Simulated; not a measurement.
# Resistivity from frozen vibrations: Os(0001) with 2 thermally displaced layers, 2x2

Wanted: the phonon-limited resistivity of Os at 80 K by the Landauer route.

Main program and level: unnamed code; plane-wave DFT, PBE, PAW files; ballistic transport by layer matching (Landauer), zero bias; PAW set soft_1.

## Step 1: Starting point

The cell holds 48 atoms: 48 Os. Cell: a = 5.468 Å, b = 5.468 Å, c = 25.918 Å, α = 90.0°, β = 90.0°, γ = 120.0°. It derives from Os. Regions: lead, 40 atoms (40 Os); scattering region, 8 atoms (8 Os). The structure is stacked along c, and the current runs across the ab planes.

## Step 2: With 2 displaced layers

Each atom of 2 layers is moved at random, by amounts drawn from a normal law 0.0211 Å wide in each direction from the Debye model (500 K) at 80 K. The layers about the cell's end stay perfect and serve as the lead. Disorder leaves little or no symmetry, which makes such runs dear. Energies from -0.05 to 0.05 eV in steps of 0.05 eV are too few for the program's thermal sum, so it prints no conductance; for a metal the transmission near the Fermi level serves, at a fraction of the cost.

Input file input.yaml:

```yaml
crystal:
  lattice:
    - [5.4682, 0.0, 0.0]
    - [-2.7341, 4.735600113, 0.0]
    - [0.0, 0.0, 25.9182]
  atoms:
    - { symbol: Os, position: [0.1666666667, 0.3333333333, 0.0416666667] }
    - { symbol: Os, position: [0.1666666667, 0.8333333333, 0.0416666667] }
    - { symbol: Os, position: [0.6666666667, 0.3333333333, 0.0416666667] }
    - { symbol: Os, position: [0.6666666667, 0.8333333333, 0.0416666667] }
    - { symbol: Os, position: [0.3333333333, 0.1666666667, 0.125] }
    - { symbol: Os, position: [0.3333333333, 0.6666666667, 0.125] }
    - { symbol: Os, position: [0.8333333333, 0.1666666667, 0.125] }
    - { symbol: Os, position: [0.8333333333, 0.6666666667, 0.125] }
    - { symbol: Os, position: [0.1666666667, 0.3333333333, 0.2083333333] }
    - { symbol: Os, position: [0.1666666667, 0.8333333333, 0.2083333333] }
    - { symbol: Os, position: [0.6666666667, 0.3333333333, 0.2083333333] }
    - { symbol: Os, position: [0.6666666667, 0.8333333333, 0.2083333333] }
    - { symbol: Os, position: [0.3333333333, 0.1666666667, 0.2916666667] }
    - { symbol: Os, position: [0.3333333333, 0.6666666667, 0.2916666667] }
    - { symbol: Os, position: [0.8333333333, 0.1666666667, 0.2916666667] }
    - { symbol: Os, position: [0.8333333333, 0.6666666667, 0.2916666667] }
    - { symbol: Os, position: [0.1666666667, 0.3333333333, 0.375] }
    - { symbol: Os, position: [0.1666666667, 0.8333333333, 0.375] }
    - { symbol: Os, position: [0.6666666667, 0.3333333333, 0.375] }
    - { symbol: Os, position: [0.6666666667, 0.8333333333, 0.375] }
    - { symbol: Os, position: [0.333524432, 0.166077285, 0.4588553864] }
    - { symbol: Os, position: [0.3325437047, 0.6642767949, 0.4586280946] }
    - { symbol: Os, position: [0.8404843422, 0.1708920381, 0.4577596698] }
    - { symbol: Os, position: [0.8270537084, 0.6638859476, 0.458367021] }
    - { symbol: Os, position: [0.1571952755, 0.3323572013, 0.540651038] }
    - { symbol: Os, position: [0.1626232756, 0.8309051393, 0.5414088284] }
    - { symbol: Os, position: [0.670582672, 0.3379844734, 0.5415618891] }
    - { symbol: Os, position: [0.6704624602, 0.8303655886, 0.541953207] }
    - { symbol: Os, position: [0.3333333333, 0.1666666667, 0.625] }
    - { symbol: Os, position: [0.3333333333, 0.6666666667, 0.625] }
    - { symbol: Os, position: [0.8333333333, 0.1666666667, 0.625] }
    - { symbol: Os, position: [0.8333333333, 0.6666666667, 0.625] }
    - { symbol: Os, position: [0.1666666667, 0.3333333333, 0.7083333333] }
    - { symbol: Os, position: [0.1666666667, 0.8333333333, 0.7083333333] }
    - { symbol: Os, position: [0.6666666667, 0.3333333333, 0.7083333333] }
    - { symbol: Os, position: [0.6666666667, 0.8333333333, 0.7083333333] }
    - { symbol: Os, position: [0.3333333333, 0.1666666667, 0.7916666667] }
    - { symbol: Os, position: [0.3333333333, 0.6666666667, 0.7916666667] }
    - { symbol: Os, position: [0.8333333333, 0.1666666667, 0.7916666667] }
    - { symbol: Os, position: [0.8333333333, 0.6666666667, 0.7916666667] }
    - { symbol: Os, position: [0.1666666667, 0.3333333333, 0.875] }
    - { symbol: Os, position: [0.1666666667, 0.8333333333, 0.875] }
    - { symbol: Os, position: [0.6666666667, 0.3333333333, 0.875] }
    - { symbol: Os, position: [0.6666666667, 0.8333333333, 0.875] }
    - { symbol: Os, position: [0.3333333333, 0.1666666667, 0.9583333333] }
    - { symbol: Os, position: [0.3333333333, 0.6666666667, 0.9583333333] }
    - { symbol: Os, position: [0.8333333333, 0.1666666667, 0.9583333333] }
    - { symbol: Os, position: [0.8333333333, 0.6666666667, 0.9583333333] }
kpoints:
  mp_grid: { grid: [5, 5, 1] }
hamiltonian:
  xc: pbe
  pseudopotentials: { kind: paw, paw: { folder: soft_1 } }
scf:
  occupations: { method: fermi_dirac, width: 0.1 }
output:
  transmission:
    leads: [[0, 8]]
    kmesh: [10, 10]
    e_range: [-0.05, 0.05]
    de: 0.05
  write_potential: true
  write_density: true
  volumetric_format: npy
  elf: true
```

Launch:

```bash
$ dft run input.yaml --threads 4 --pin off --max-ram 15360MiB --backend cpu --events-out ev --progress --plain --runs-dir out
```

Numbers of over 12 decimals in the logs are rounded to 6 here.

Log:

```text
Engine: dft, aarch64-unknown-linux-gnu
Pseudopotentials: kind: paw
Pseudopotential: Os, paw, valence charge 16, recommended cutoff 420 eV (normal), soft_1/Os.paw
Functional definition: PBE
  parameter kappa = 0.804
  parameter beta = 0.066725
  exchange = pbe_x(kappa = kappa, mu = beta*pi^2/3)
  correlation = pbe_c(beta = beta)
Crystal: 48 atoms, lattice volume = 671.157 Å³
Basis set: ecut = 420 eV, 13017 PW (Γ)
Bands: 461, of which v1, the nominal top of the filled ones, is band 384 counted from 1 (383 counted from 0)
Symmetry: 1 space group operations
Space group: P1 (ITA 1), of the structure as read, at distance tolerance 8.8e-5 Å
k-points: 13 of 25 (time reversal used)
Non-local potential: Os, projectors of the file, l = 0: 3, l = 1: 2, l = 2: 2, l = 3: 1
PAW form: soft (Blöchl's): semilocal exchange-correlation on the pseudo side does not see the compensation charge
PAW one-centre angular grid: Os, 590 points (default); XC on 64 Gauss nodes
Initial density: superposition of atomic densities (chi_scale 0.1, normalization cell)
Initial wavefunctions: pseudopotential atomic-orbital guess
Functional: x = pbe(κ = 0.804, μ = 0.219515), c = pbe(β = 0.066725)
SCF iter   1: F=—  HF=-546530.959167 eV  |F-HF|=—  |Δ(HF+E_count)|=         —  Δρ=6.01e-2  dr2=2.06e1  ethr=3.10e-3  ⟨swp⟩=5.5  Hψ=19820  notcnv=0  defer=21
preconditioner: auto → Kerker (q_TF=auto, 2.790 Å⁻¹)  [metal: Δε(μ)=0.099 eV  Ē_g=6.263 eV  σ=0.100 eV  W_gap=0.24  n_scr=268 (ndim 8)  ℏωp=28.1 eV  f_vac=0.000  D(μ)=31.00/eV (n_scr^D=292)]
SCF iter   2: F=—  HF=-546525.500818 eV  |F-HF|=—  |Δ(HF+E_count)|=    5.46e0  Δρ=3.31e-2  dr2=5.82e0  ethr=2.68e-3  ⟨swp⟩=3.0  Hψ=10091  notcnv=0  defer=74
SCF iter   3: F=—  HF=-546523.762660 eV  |F-HF|=—  |Δ(HF+E_count)|=    1.74e0  Δρ=3.72e-3  dr2=3.47e-2  ethr=7.58e-4  ⟨swp⟩=2.0  Hψ=9230  notcnv=0  defer=74
SCF iter   4: F=—  HF=-546523.764548 eV  |F-HF|=—  |Δ(HF+E_count)|=   1.89e-3  Δρ=4.23e-4  dr2=8.46e-4  ethr=4.52e-6  ⟨swp⟩=2.3  Hψ=10494  notcnv=0  defer=62
SCF iter   5: F=—  HF=-546523.764636 eV  |F-HF|=—  |Δ(HF+E_count)|=   8.72e-5  Δρ=8.78e-5  dr2=3.33e-5  ethr=1.10e-7  ⟨swp⟩=2.3  Hψ=11210  notcnv=0  defer=62
SCF iter   6: F=—  HF=-546523.765840 eV  |F-HF|=—  |Δ(HF+E_count)|=   1.20e-3  Δρ=1.15e-5  dr2=9.88e-7  ethr=4.33e-9  ⟨swp⟩=2.0  Hψ=8426  notcnv=0  defer=62
SCF iter   7: F=-546523.765839 eV  HF=-546523.765840 eV  |F-HF|=2.58e-8  |Δ(HF+E_count)|=   1.22e-7  Δρ=1.62e-6  dr2=3.68e-8  ethr=1.30e-11  ⟨swp⟩=7.0  Hψ=15029  notcnv=0
SCF 1 converged in 7 iterations: F = -546523.765839 eV  dr2 = 3.68e-8
  greatest PAW one-centre occupation: 1.000 electrons in one spin orbital (limit 2), on the Os atom at site 24 (counted from 0), in its partial waves of l = 0
transmission: 251 of 2496 steps passed
transmission: 500 of 2496 steps passed
[...]
transmission: 2496 of 2496 steps passed
SCF converged after 7 iterations
Free energy (F): -546523.765839 eV
Harris-Foulkes:  -546523.765840 eV  (|F-HF|=2.58e-8)
Internal energy: -546522.673771 eV  (E = F + TS)
E sigma→0 (E₀):  -546523.219805 eV
Entropy (-TS):   -1.092069 eV (-22.751 meV/atom)
Fermi energy:    26.053231 eV
--- Per-component energies (eV) ---
  E_band       = -3114.026999
  E_kinetic    = 23639.697906
  E_local      = -43717.597886  (includes V_loc(G=0)·N_el)
  E_nonlocal   = 9410.579830
  E_hartree    = 15688.618308
  E_xc         = -11239.536406
  E_vxc        = -11838.072421  (∫ρ·V_xc dr)
  E_paw        = -434263.933310  (= ΣΔE_a)
  E_vpaw       = -11985.891403  (= ΣTr[D̂ρ^β])
  E_aug_tail   = 0.021041  (compensation charges beyond the density's cutoff)
  E_ewald      = -106040.523254
  E_smearing   = -1.092069  (= −TS)
  E_closure    = 0.000000  (closes the sum)
  Σ components = -546523.765839   (vs F -546523.765839, Δ=0.00e0)
--- Band table (eV; the first three rows and the last of 13) ---
  k-point 0: bands = [... 380 lower, 26.7236, 26.7249, 26.7259, 26.7300, 26.7353, 26.9279, 26.9322, 26.9378, ... 73 higher]
  k-point 1: bands = [... 380 lower, 26.1738, 26.1957, 26.2080, 26.2172, 26.2281, 26.8696, 26.8772, 27.0930, ... 73 higher]
  k-point 2: bands = [... 380 lower, 25.6521, 25.7904, 25.7979, 25.8498, 25.9302, 25.9363, 26.0486, 26.1722, ... 73 higher]
  k-point 12: bands = [... 380 lower, 25.7929, 25.8650, 25.8779, 26.1241, 26.1348, 26.1645, 26.1702, 26.1730, ... 73 higher]
--- Transmission ---
  basis      : 223 plane waves across, 48 finite elements along
  points     : 52, standing for a mesh of 10 x 10
  energies   : 3 from -0.050000 to 0.050000 eV about the Fermi level, 0.050000 eV apart; the leads are filled to 0.000000 eV, and channels, transmission and decay are at 0.000000 eV
  crystal 0  : Os8, at the sites [0, 8], period 4.3197 Å, over 21.60 Å; its Hamiltonian steps by up to 0.9 meV
    offset         : up to 0.0000 Å between an atom of the period and one for which it stands
    channels       : 4.550000e0 a spin
    conductance    : none, the energies end too early or step too widely for 300 K: set another output.transmission.e_range or a lower de, or, where they end at an eighth of basis.ecutwfc, a higher one
  junction   : crystal 0 to crystal 0, 0.70 to 22.30 Å
    transmission   : 4.484402e0 a spin
    conductance    : none, the energies end too early or step too widely for 300 K: set another output.transmission.e_range or a lower de, or, where they end at an eighth of basis.ecutwfc, a higher one
```

The job ended after 11 min (4 threads of Arm Neoverse V1, shared host; peak memory 6.6 GiB; 38 min of CPU time).

Numbers from this step:

```
free energy                                    : -546523.7658 eV
energy at zero smearing                        : -546523.2198 eV
Fermi energy                                   : 26.05 eV
cell area                                      : 25.90 Å²
transmission per spin nearest the Fermi level  : 4.484
open channels per spin nearest the Fermi level : 4.55
step of the lead's potential                   : 0.9 meV
```

Per spin. Table of transmission, zone mean by energy, zero at the Fermi level:

```tsv
energy (eV)	transmission, zone mean
-0.0500	4.69
0.0000	4.48
0.0500	4.50
```

Per spin. Open channels, zone mean, lead against energy, zero at the Fermi level:

```tsv
energy (eV)	open channels, zone mean, lead
-0.0500	4.74
0.0000	4.55
0.0500	4.55
```

Transmission over k1 and k2. At 0.0000 eV from the Fermi level.

Ten even steps from '0' (2.0) to '9' (11.0):
```
2233322101
1333333100
1333333311
2333553332
4233595332
2233355333
1113333333
1001333333
2101223332
4211242112
```
Columns: k1 (b1) from -0.5 to 0.4; rows upwards: k2 (b2) from -0.5 to 0.4.

Open channels over k1 and k2. At 0.0000 eV from the Fermi level.

Ten even steps from '0' (2.0) to '9' (11.0):
```
2333332101
1333333100
1333333311
2333553332
4333595333
2233355333
1113333333
1001333333
2101233333
4211242112
```
Columns: k1 (b1) from -0.5 to 0.4; rows upwards: k2 (b2) from -0.5 to 0.4.

Valence density in the ca plane at fractional y = 0.166, with atoms of Os within 0.2 Å of it. It is the smooth field of the valence electrons, not physical close to the nuclei.

Values in e/Å³, 8 rows by 16 columns, each cell a mean:
```
0.5 0.5 3.9 2.4 0.4 0.5 2.7 3.9 0.5 0.5 1.3 4.7 0.8 0.5 0.6 4.5
0.4 0.5 5.5 3.4 0.4 0.4 3.5 5.1 0.5 0.4 1.8 6.6 1.0 0.4 0.7 6.4
1.0 0.6 1.2 0.8 0.8 0.8 0.8 1.0 0.5 0.9 0.6 1.4 0.5 1.0 0.5 1.4
1.3 0.6 0.5 0.5 1.0 0.9 0.5 0.5 0.6 1.1 0.4 0.6 0.4 1.3 0.5 0.6
0.5 0.5 3.9 2.4 0.4 0.4 2.4 3.8 0.5 0.4 1.3 4.7 0.8 0.5 0.6 4.5
0.4 0.5 5.5 3.4 0.4 0.4 3.4 5.4 0.5 0.4 1.7 6.6 1.0 0.4 0.7 6.4
1.0 0.6 1.2 0.8 0.8 0.7 0.8 1.2 0.6 0.9 0.6 1.4 0.5 1.0 0.5 1.4
1.3 0.6 0.5 0.5 1.0 0.9 0.5 0.6 0.7 1.3 0.4 0.6 0.4 1.3 0.5 0.6
```
Columns run along c (16.0 Å, from fractional 0.19 to 0.81 of the cell), rows up along a (5.5 Å). Atoms in or near the plane, at fractional coordinates: Os at (0.29, 0.33), Os at (0.29, 0.83), Os at (0.46, 0.33), Os at (0.46, 0.84), Os at (0.62, 0.33), Os at (0.62, 0.83), Os at (0.79, 0.33), Os at (0.79, 0.83).

Electrostatic potential energy in the ca plane at fractional y = 0.166, with atoms of Os within 0.2 Å of it. With pseudopotentials it is smooth inside the atoms' cores, unlike the true potential.

Ten even steps from '0' (-53 eV) to '9' (26 eV), each cell a mean:
```
98999853369998999742379998999743489998999633
99999620038999999510148999998400159999998300
99999610037999999500048999998400159999997200
99999731158999999631269999999521379999998411
87789975689987899976789987899865799987899865
76689999999975689999999976799999999865799999
76689999999975689999999976799999999865799999
98899975689987899975689988899865799987899865
99999731148999999621259999999521269999998411
99999610037999999500038999998400159999997200
99999720038999999610148999998410169999998300
98899853369998899853479998999743589988999633
86689988899976789988899976799987899876799988
75579999999975689999999865689999999865799999
86789998899986789987899876799988899876899988
```
Columns run along c (16.0 Å, from fractional 0.19 to 0.81 of the cell; values clipped at the 3rd and 97th percentile), rows up along a (5.5 Å). Atoms in or near the plane, at fractional coordinates: Os at (0.29, 0.33), Os at (0.29, 0.83), Os at (0.46, 0.33), Os at (0.46, 0.84), Os at (0.62, 0.33), Os at (0.62, 0.83), Os at (0.79, 0.33), Os at (0.79, 0.83).

ELF in the ca plane at fractional y = 0.166, with atoms of Os within 0.2 Å of it. It is the smooth field of the valence electrons, not physical close to the nuclei.

Ten even steps from '0' (0.25) to '9' (0.59), each cell a mean:
```
10013158841310022279732211122378622200132488
31131298971221231497951321231698941321221798
31231397881221230596960221221696941321321887
21122289961310122389941210131499832210231699
12212124422212112124312112112135312112122244
14410222222025301212221024201222221035202222
14410222222025301212121024201222221035202222
11112124412211112135312211122135312111122144
21122289961320132399951310131499932310231699
32231396881231230496961221220696940321321886
21132298971221131498961321231698941311221798
11123158732311122268632210122278622211132478
13311212212113212112112123212112112133112122
15410223222025400223321035301223220045202223
13311212112113202112112024202112112023112112
```
Columns run along c (16.0 Å, from fractional 0.19 to 0.81 of the cell), rows up along a (5.5 Å). Atoms in or near the plane, at fractional coordinates: Os at (0.29, 0.33), Os at (0.29, 0.83), Os at (0.46, 0.33), Os at (0.46, 0.84), Os at (0.62, 0.33), Os at (0.62, 0.83), Os at (0.79, 0.33), Os at (0.79, 0.83).

Over the solved energies the transmission per spin lies between 4.48 and 4.69, out of 4.61 channels of the lead on average (up to 4.74).

[end of part 1 of 2]

[Logs are printed without paths, hosts, clocks, repeated set-up lines and the standing remarks that a program may print on its own settings, such as how far it seeks lower states.]

[Hosts, paths, dates, database ids (printed as entryN), source tags and the programs' standing remarks are cut or masked in the printed files.]
